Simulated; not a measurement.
**Sensitivity of the G0W0 gap of Te2Pt (1T monolayer)**

Aim: change settings of a G0W0 run on Te2Pt (1T monolayer) and see what moves.

Calculated with an electronic-structure code; G0W0 on PBE, plane waves, PAW; PAW set soft_1.

In doubt: GW ran without a cut-off Coulomb interaction for the vacuum (step 4), so the values of those runs are not to be relied on.

### 1. Set-up

The cell holds 3 atoms: 1 Pt and 2 Te. Cell: a = 4.027 Å, b = 4.027 Å, c = 28.700 Å, α = 90.0°, β = 90.0°, γ = 120.0°. Vacuum lies along c.

The structure was relaxed with PBE. The runs that relaxed it are not among those shown. Spin-orbit coupling is left out unless a step names it. The Coulomb interaction is cut off across the vacuum.

### 2. The base run: 3×3×1 mesh, 363 empty bands, screening to 54 eV, PAW set soft_1 files

G0W0 replaces the xc potential by the self-energy, built once from these orbitals. Only a window of levels is corrected, while the sums run over the empty bands that the input names. This step takes PAW set soft_1 files.

Contents of input.yaml:

```yaml
crystal:
  lattice:
    - [4.0267128038, 0.0, 0.0]
    - [-2.0133564019, 3.4872355818, 0.0]
    - [0.0, 0.0, 28.7]
  atoms:
    - { symbol: Pt, position: [0.0, 0.0, 0.5] }
    - { symbol: Te, position: [0.3333333333, 0.6666666667, 0.5483232634] }
    - { symbol: Te, position: [0.6666666667, 0.3333333333, 0.4516767366] }
  periodic: [true, true, false]
kpoints:
  mp_grid: { grid: [3, 3, 1] }
hamiltonian:
  xc: pbe
  pseudopotentials: { kind: paw, paw: { folder: soft_1 } }
scf:
  occupations: { method: fixed }
gw:
  n_empty_bands: 363
  ecut_chi: 54.0
  qp_bands: [v2, c2]
  qp_kpoints: band_edges
  screening: { model: contour_deformation }
```

Run with:

```
$ dft run input.yaml --threads 4 --pin off --max-ram 17510MiB --backend cpu --events-out ev --progress --plain --runs-dir out
```

Numbers of over 12 decimals in the logs are rounded to 6 here.

Output:

```text
Engine: dft, aarch64-unknown-linux-gnu
Pseudopotentials: kind: paw
Pseudopotential: Pt, paw, valence charge 18, recommended cutoff 420 eV (normal), soft_1/Pt.paw
Pseudopotential: Te, paw, valence charge 16, recommended cutoff 420 eV (normal), soft_1/Te.paw
Functional definition: PBE
  parameter kappa = 0.804
  parameter beta = 0.066725
  exchange = pbe_x(kappa = kappa, mu = beta*pi^2/3)
  correlation = pbe_c(beta = beta)
Crystal: 3 atoms, lattice volume = 403.008 Å³
Basis set: ecut = 420 eV, 7907 PW (Γ)
Bands: 30, of which v1, the nominal top of the filled ones, is band 25 counted from 1 (24 counted from 0)
Symmetry: 12 space group operations
Space group: P-3m1 (ITA 164), of the structure as read, at distance tolerance 7.4e-5 Å
k-points: 3 of 9
Non-local potential: Pt, projectors of the file, l = 0: 3, l = 1: 2, l = 2: 2, l = 3: 1
Non-local potential: Te, projectors of the file, l = 0: 2, l = 1: 2, l = 2: 2, l = 3: 1
PAW form: soft (Blöchl's): semilocal exchange-correlation on the pseudo side does not see the compensation charge
PAW one-centre angular grid: Pt, 590 points (default); XC on 64 Gauss nodes
PAW one-centre angular grid: Te, 590 points (default); XC on 64 Gauss nodes
Initial density: superposition of atomic densities (neutral atoms: chi_scale 0, normalization atom)
Initial wavefunctions: pseudopotential atomic-orbital guess
Functional: x = pbe(κ = 0.804, μ = 0.219515), c = pbe(β = 0.066725)
SCF iter   1: F=—  HF=-26486.455057 eV  |F-HF|=—  |Δ(HF+E_count)|=         —  Δρ=2.45e-2  dr2=2.26e0  ethr=3.10e-3  ⟨swp⟩=6.7  Hψ=432  notcnv=0  defer=7
preconditioner: auto → Resta (q_TF=auto, 1.927 Å⁻¹)  ε∞=2.1  [insulator: Δε(μ)=1.430 eV  Ē_g=8.286 eV  n_scr=58 (ndim 8)  ℏωp=8.7 eV  f_vac=0.760  ε∞_Penn≈2.1  vacuum switching on, ρ_ref=5.0e-3 e/Å³]
SCF iter   2: F=—  HF=-26486.305950 eV  |F-HF|=—  |Δ(HF+E_count)|=   1.49e-1  Δρ=1.34e-2  dr2=1.65e0  ethr=3.10e-3  ⟨swp⟩=4.0  Hψ=233  notcnv=0  defer=9
SCF iter   3: F=—  HF=-26486.029568 eV  |F-HF|=—  |Δ(HF+E_count)|=   2.76e-1  Δρ=6.96e-3  dr2=1.08e-1  ethr=3.10e-3  ⟨swp⟩=2.7  Hψ=136  notcnv=0  defer=9
SCF iter   4: F=—  HF=-26486.009851 eV  |F-HF|=—  |Δ(HF+E_count)|=   1.97e-2  Δρ=1.12e-3  dr2=3.94e-3  ethr=2.15e-4  ⟨swp⟩=3.0  Hψ=165  notcnv=0  defer=9
SCF iter   5: F=—  HF=-26486.009932 eV  |F-HF|=—  |Δ(HF+E_count)|=   8.09e-5  Δρ=2.96e-4  dr2=3.13e-4  ethr=7.88e-6  ⟨swp⟩=4.0  Hψ=221  notcnv=0  defer=9
SCF iter   6: F=—  HF=-26486.009995 eV  |F-HF|=—  |Δ(HF+E_count)|=   6.36e-5  Δρ=5.97e-5  dr2=2.35e-5  ethr=6.27e-7  ⟨swp⟩=3.3  Hψ=185  notcnv=0  defer=9
SCF iter   7: F=—  HF=-26486.010002 eV  |F-HF|=—  |Δ(HF+E_count)|=   6.36e-6  Δρ=1.45e-5  dr2=1.04e-6  ethr=4.69e-8  ⟨swp⟩=3.3  Hψ=192  notcnv=0  defer=9
SCF iter   8: F=-26486.010003 eV  HF=-26486.010003 eV  |F-HF|=1.09e-8  |Δ(HF+E_count)|=   1.56e-6  Δρ=4.22e-6  dr2=8.84e-8  ethr=2.00e-10  ⟨swp⟩=21.3  Hψ=594  notcnv=0
SCF 1 converged in 8 iterations: F = -26486.010003 eV  dr2 = 8.84e-8
[...]
NSCF: frozen V_eff on 3 k-points
G₀W₀ screening: q 1/3
[... further progress lines ...]
NSCF: frozen V_eff on 1 k-points
SCF converged after 8 iterations
Free energy (F): -26486.010003 eV
Harris-Foulkes:  -26486.010003 eV  (|F-HF|=1.09e-8)
Internal energy: -26486.010003 eV  (E = F + TS)
E sigma→0 (E₀):  -26486.010003 eV
Fermi energy:    -4.605736 eV
--- Per-component energies (eV) ---
  E_band       = -1585.532158
  E_kinetic    = 939.969641
  E_local      = -98259.182688  (includes V_loc(G=0)·N_el)
  E_nonlocal   = 334.118693
  E_hartree    = 48491.514241
  E_xc         = -476.789597
  E_vxc        = -474.534570  (∫ρ·V_xc dr)
  E_paw        = -18825.959464  (= ΣΔE_a)
  E_vpaw       = -1108.958791  (= ΣTr[D̂ρ^β])
  E_aug_tail   = 0.001249  (compensation charges beyond the density's cutoff)
  E_ewald      = 41310.317922
  E_smearing   = -0.000000  (= −TS)
  E_closure    = 0.000000  (closes the sum)
  Σ components = -26486.010003   (vs F -26486.010003, Δ=0.00e0)
--- Band table (eV) ---
  k-point 0: bands = [... 21 lower, -6.4726, -5.2948, -4.6057, -4.6057, -2.2780, -2.2780, -0.8945 (-0.8953°), -0.5813, ... 1 higher]
  k-point 1: bands = [... 21 lower, -7.3810, -6.5259, -5.8690, -5.5458, -3.4422, -2.5949, -1.1980, 0.5398, ... 1 higher]
  k-point 2: bands = [... 21 lower, -7.6290, -7.0215, -6.2624, -6.2624, -3.5353, -3.5353, -0.2048, 1.9111, ... 1 higher]
  ° read free of the cell's end (the report's vacuum.weakly_bound_levels)
--- G₀W₀: contour deformation, 7 samples at zero and on the imaginary axis and 1 off it, 9 q-points, 363 empty bands' worth ---
  eigenvalues of the whole cell's RPA ε∞ on this k-mesh (on a slab, of 1 + 4πα/V) = 1.1822, 3.2609, 3.2609; static W/v taken at q = 0 is 0.496805
  bands read: the sum over 388 bands ends inside a degenerate multiplet in 1 slot, whose members it reads at an even weight; the widest, k=0: bands 388 to 389 (counted from 1) at 1/2 each
  gw.qp_kpoints: band_edges: 3 of 3 stored k-points solved, in 1 pass; an edge of the gap read off the rows below is read off those points alone
    ik  band        ε_KS         Σx   Σc(E_QP)       V_xc       Z   E_QP_lin       E_QP  E_QP is
     0    24     -4.6057   -16.2651     1.0233   -15.0392  0.7402    -4.8092    -4.8083  root
     0    25     -4.6057   -16.2651     1.0233   -15.0392  0.7402    -4.8092    -4.8083  root
     0    26     -2.2780   -16.0378    -2.5313   -19.2808  0.7271    -1.5474    -1.5663  root
     0    27     -2.2780   -16.0378    -2.5313   -19.2808  0.7271    -1.5474    -1.5663  root
     1    24     -5.8690   -18.9192     2.0440   -16.5954  0.7242    -6.1516    -6.1488  root
     1    25     -5.5458   -17.1137     1.5447   -15.2767  0.7275    -5.8409    -5.8380  root
     1    26     -3.4422   -14.5576    -2.5075   -17.6583  0.7328    -2.8373    -2.8490  root
     1    27     -2.5949   -14.9352    -2.6706   -18.2673  0.7172    -1.9236    -1.9334  root
     2    24     -6.2624   -23.5171     3.1472   -20.1223  0.7071    -6.5123    -6.5100  root
     2    25     -6.2624   -23.5171     3.1472   -20.1223  0.7071    -6.5123    -6.5100  root
     2    26     -3.5353   -14.0320    -2.5725   -17.1780  0.7338    -2.9518    -2.9618  root
     2    27     -3.5353   -14.0320    -2.5725   -17.1780  0.7338    -2.9518    -2.9618  root
```

Run time: 35 s. Hardware: 4 threads of Arm Neoverse V1, shared host; peak memory 1.8 GiB.

The column dr2 measures how far the density is from self-consistency, as an energy; F and HF (Harris–Foulkes) agree once it is small.

This step gave:

| Property | Result |
| --- | --- |
| bands summed | 388 |
| plane waves in the screening matrix | 389 |
| q-points in the mesh | 9 |
| G0W0 gap on the mesh | 1.846 eV |
| k of the valence top | 0, 0, 0 |
| k of the conduction bottom | 0.3333, 0.3333, 0 |
| starting gap on the mesh | 1.070 eV |
| Z at the valence top | 0.7402 |
| Z at the conduction bottom | 0.7338 |
| least direct G0W0 gap on the computed points | 2.989 eV |

The gap on the mesh goes from 1.07 eV to 1.85 eV, a correction of +0.78 eV. Between the two edge states, bare exchange in place of the xc potential would open the gap by 4.37 eV, and correlation takes back 3.60 eV.

### 3. Variant: taller cell

The cell differs from the one that the last finished run ended in (c 28.700 → 40.700 Å).

input.yaml, the sections that differ from step 2:

```yaml
crystal:
  lattice:
    - [4.0267128038, 0.0, 0.0]
    - [-2.0133564019, 3.4872355818, 0.0]
    - [0.0, 0.0, 40.7]
  atoms:
    - { symbol: Pt, position: [0.0, 0.0, 0.5] }
    - { symbol: Te, position: [0.3333333333, 0.6666666667, 0.5340756182] }
    - { symbol: Te, position: [0.6666666667, 0.3333333333, 0.4659243818] }
  periodic: [true, true, false]
gw:
  n_empty_bands: 514
  ecut_chi: 54.0
  qp_bands: [v2, c2]
  qp_kpoints: band_edges
  screening: { model: contour_deformation }
# kpoints, hamiltonian, scf: as in step 2
```

Output:

```text
[...]
Crystal: 3 atoms, lattice volume = 571.513 Å³
Basis set: ecut = 420 eV, 11237 PW (Γ)
Bands: 30, of which v1, the nominal top of the filled ones, is band 25 counted from 1 (24 counted from 0)
[... 1 set-up line as in the run before ...]
[...]
k-points: 3 of 9
[...]
SCF iter   1: F=—  HF=-26486.450736 eV  |F-HF|=—  |Δ(HF+E_count)|=         —  Δρ=2.06e-2  dr2=2.26e0  ethr=3.10e-3  ⟨swp⟩=7.3  Hψ=490  notcnv=0  defer=8
[...]
SCF iter   9: F=-26486.009975 eV  HF=-26486.009975 eV  |F-HF|=3.81e-9  |Δ(HF+E_count)|=   5.34e-9  Δρ=8.30e-7  dr2=6.84e-9  ethr=2.00e-10  ⟨swp⟩=4.0  Hψ=228  notcnv=0
SCF 1 converged in 9 iterations: F = -26486.009975 eV  dr2 = 6.84e-9
[...]
NSCF: frozen V_eff on 3 k-points
G₀W₀ screening: q 1/3
[... further progress lines ...]
[...]
SCF converged after 9 iterations
Free energy (F): -26486.009975 eV
[...]
Internal energy: -26486.009975 eV  (E = F + TS)
E sigma→0 (E₀):  -26486.009975 eV
Fermi energy:    -4.605762 eV
[...]
--- Band table (eV) ---
  k-point 0: bands = [... 21 lower, -6.4727, -5.2948, -4.6058, -4.6058, -2.2781, -2.2781, -0.8953 (-0.8953°), -0.5834, ... 1 higher]
  k-point 1: bands = [... 21 lower, -7.3811, -6.5260, -5.8690, -5.5458, -3.4422, -2.5949, -1.1980, 0.5389, ... 1 higher]
  k-point 2: bands = [... 21 lower, -7.6291, -7.0215, -6.2625, -6.2625, -3.5353, -3.5353, -0.2048, 1.9110, ... 1 higher]
  ° read free of the cell's end (the report's vacuum.weakly_bound_levels)
[...]
0    24     -4.6058   -16.2650     1.0211   -15.0392  0.7402    -4.8114    -4.8104  root
     0    25     -4.6058   -16.2650     1.0211   -15.0392  0.7402    -4.8114    -4.8104  root
     0    26     -2.2781   -16.0377    -2.5327   -19.2807  0.7271    -1.5490    -1.5678  root
     0    27     -2.2781   -16.0377    -2.5327   -19.2807  0.7271    -1.5490    -1.5678  root
     1    24     -5.8690   -18.9190     2.0415   -16.5952  0.7242    -6.1541    -6.1513  root
     1    25     -5.5458   -17.1135     1.5430   -15.2766  0.7276    -5.8426    -5.8397  root
     1    26     -3.4422   -14.5576    -2.5086   -17.6583  0.7328    -2.8385    -2.8501  root
     1    27     -2.5949   -14.9352    -2.6714   -18.2673  0.7172    -1.9245    -1.9343  root
     2    24     -6.2625   -23.5169     3.1449   -20.1222  0.7071    -6.5146    -6.5123  root
     2    25     -6.2625   -23.5169     3.1449   -20.1222  0.7071    -6.5146    -6.5123  root
     2    26     -3.5353   -14.0320    -2.5735   -17.1780  0.7338    -2.9529    -2.9629  root
     2    27     -3.5353   -14.0320    -2.5735   -17.1780  0.7338    -2.9529    -2.9629  root
```

Elapsed: 62 s, on 4 threads; peak memory 3.3 GiB.

The G0W0 gap on the mesh is 1.848 eV.

Against the base:

```
        setting  base  variant
    empty bands   363      514
cell height (Å)  28.7     40.7
```

```
                                    quantity  variant   base
                    starting gap on the mesh    1.070  1.070
                        G0W0 gap on the mesh    1.848  1.846
least direct G0W0 gap on the computed points    2.990  2.989
                        Z at the valence top    0.740  0.740
                  Z at the conduction bottom    0.734  0.734
```

### 4. Variant: repeated sheets, Coulomb interaction not cut

The cell differs from the one that the last finished run ended in (c 40.700 → 26.800 Å).

input.yaml, the sections that differ from step 3:

```yaml
crystal:
  lattice:
    - [4.0267128038, 0.0, 0.0]
    - [-2.0133564019, 3.4872355818, 0.0]
    - [0.0, 0.0, 26.8]
  atoms:
    - { symbol: Pt, position: [0.0, 0.0, 0.5] }
    - { symbol: Te, position: [0.3333333333, 0.6666666667, 0.5517491664] }
    - { symbol: Te, position: [0.6666666667, 0.3333333333, 0.4482508336] }
  periodic: [true, true, true]
gw:
  n_empty_bands: 339
  ecut_chi: 54.0
  qp_bands: [v2, c2]
  qp_kpoints: band_edges
  screening: { model: contour_deformation }
# kpoints, hamiltonian, scf: as in step 3
```

Output:

```text
[...]
Crystal: 3 atoms, lattice volume = 376.328 Å³
Basis set: ecut = 420 eV, 7397 PW (Γ)
Bands: 30, of which v1, the nominal top of the filled ones, is band 25 counted from 1 (24 counted from 0)
[... 1 set-up line as in the run before ...]
[...]
k-points: 3 of 9
[...]
SCF iter   1: F=—  HF=-26486.443220 eV  |F-HF|=—  |Δ(HF+E_count)|=         —  Δρ=2.54e-2  dr2=2.27e0  ethr=3.10e-3  ⟨swp⟩=5.7  Hψ=349  notcnv=0  defer=8
[...]
SCF iter   9: F=-26486.010014 eV  HF=-26486.010014 eV  |F-HF|=2.10e-9  |Δ(HF+E_count)|=   2.57e-8  Δρ=8.67e-7  dr2=3.94e-9  ethr=2.00e-10  ⟨swp⟩=3.7  Hψ=216  notcnv=0
SCF 1 converged in 9 iterations: F = -26486.010014 eV  dr2 = 3.94e-9
[...]
G₀W₀ screening: q 1/3
[... further progress lines ...]
[...]
SCF converged after 9 iterations
Free energy (F): -26486.010014 eV
[...]
Internal energy: -26486.010014 eV  (E = F + TS)
E sigma→0 (E₀):  -26486.010014 eV
Fermi energy:    -1.125671 eV
[...]
--- Band table (eV) ---
  k-point 0: bands = [... 21 lower, -2.9927, -1.8147, -1.1257, -1.1257, 1.2020, 1.2020, 2.5843, 2.8975, ... 1 higher]
  k-point 1: bands = [... 21 lower, -3.9010, -3.0459, -2.3889, -2.0657, 0.0379, 0.8852, 2.2821, 4.0189, ... 1 higher]
  k-point 2: bands = [... 21 lower, -4.1491, -3.5414, -2.7824, -2.7824, -0.0552, -0.0552, 3.2753, 5.3912, ... 1 higher]
[...]
0    24     -1.1257   -16.3518     1.1088   -15.0392  0.7389    -1.3303    -1.3294  root
     0    25     -1.1257   -16.3518     1.1088   -15.0392  0.7389    -1.3303    -1.3294  root
     0    26      1.2020   -15.9680    -2.5784   -19.2807  0.7258     1.9563     1.9363  root
     0    27      1.2020   -15.9680    -2.5784   -19.2807  0.7258     1.9563     1.9363  root
     1    24     -2.3889   -18.9778     2.1204   -16.5952  0.7229    -2.6535    -2.6511  root
     1    25     -2.0657   -17.1918     1.6259   -15.2766  0.7262    -2.3578    -2.3550  root
     1    26      0.0379   -14.4869    -2.5566   -17.6582  0.7314     0.6651     0.6525  root
     1    27      0.8852   -14.8722    -2.7161   -18.2673  0.7159     1.5742     1.5641  root
     2    24     -2.7824   -23.5641     3.2207   -20.1221  0.7059    -3.0054    -3.0035  root
     2    25     -2.7824   -23.5641     3.2207   -20.1221  0.7059    -3.0054    -3.0035  root
     2    26     -0.0552   -13.9678    -2.6200   -17.1780  0.7325     0.5454     0.5348  root
     2    27     -0.0552   -13.9678    -2.6200   -17.1780  0.7325     0.5454     0.5348  root
```

It took 20 s on 4 threads; peak memory 1.7 GiB; 74 s of CPU time.

Against the base:

```
        setting               base  variant
    empty bands                363      339
cell height (Å)               28.7     26.8
Coulomb cut-off  across the vacuum     none
```

```
                                    quantity  variant   base
                    starting gap on the mesh    1.070  1.070
                        G0W0 gap on the mesh    1.864  1.846
least direct G0W0 gap on the computed points    3.008  2.989
                        Z at the valence top    0.739  0.740
                  Z at the conduction bottom    0.732  0.734
```

### 5. Outcome

```
base                                         : 1.85 eV, 35 s
taller cell                                  : 1.85 eV, 62 s
repeated sheets, Coulomb interaction not cut : 1.86 eV, 20 s
```

In words: Taller cell: the gap moves by +0.001 eV. The variant differs from the base in empty bands and cell height together, so the change can't be laid to one of them. Repeated sheets, Coulomb interaction not cut: the gap moves by +0.02 eV; such settings are too crude to quote. The variant differs from the base in empty bands, cell height and Coulomb cut-off together, so the change can't be laid to one of them. All runs here use a coarse mesh and modest cutoffs; they test settings and are not final values. The mesh in the plane is coarse for a sheet; gap and any exciton binding can still move on denser ones. The runs have no spin polarisation. For a closed low-spin shell that is the natural state; where a d or f shell is open it is a constraint, and the gap is then not the crystal's own. With d states at the gap, one-shot GW leans hard on its start. The many-body steps are scalar-relativistic: spin-orbit coupling is not in them.

[Paths, hosts, dates, memory and timing lines, banners, echoed tables and standing remarks are left out of the program output.]

[Logs are printed without paths, hosts, clocks, repeated set-up lines and the standing remarks that a program may print on its own settings, such as how far it seeks lower states.]

[Runs of the session that timed out or met a known fault of the program may be left out.]

[Cells called generated may have been cut or substituted from an entry of the Crystallography Open Database or the Materials Project.]

[Hosts, paths, dates, database ids (printed as entryN), source tags and the programs' standing remarks are cut or masked in the printed files.]
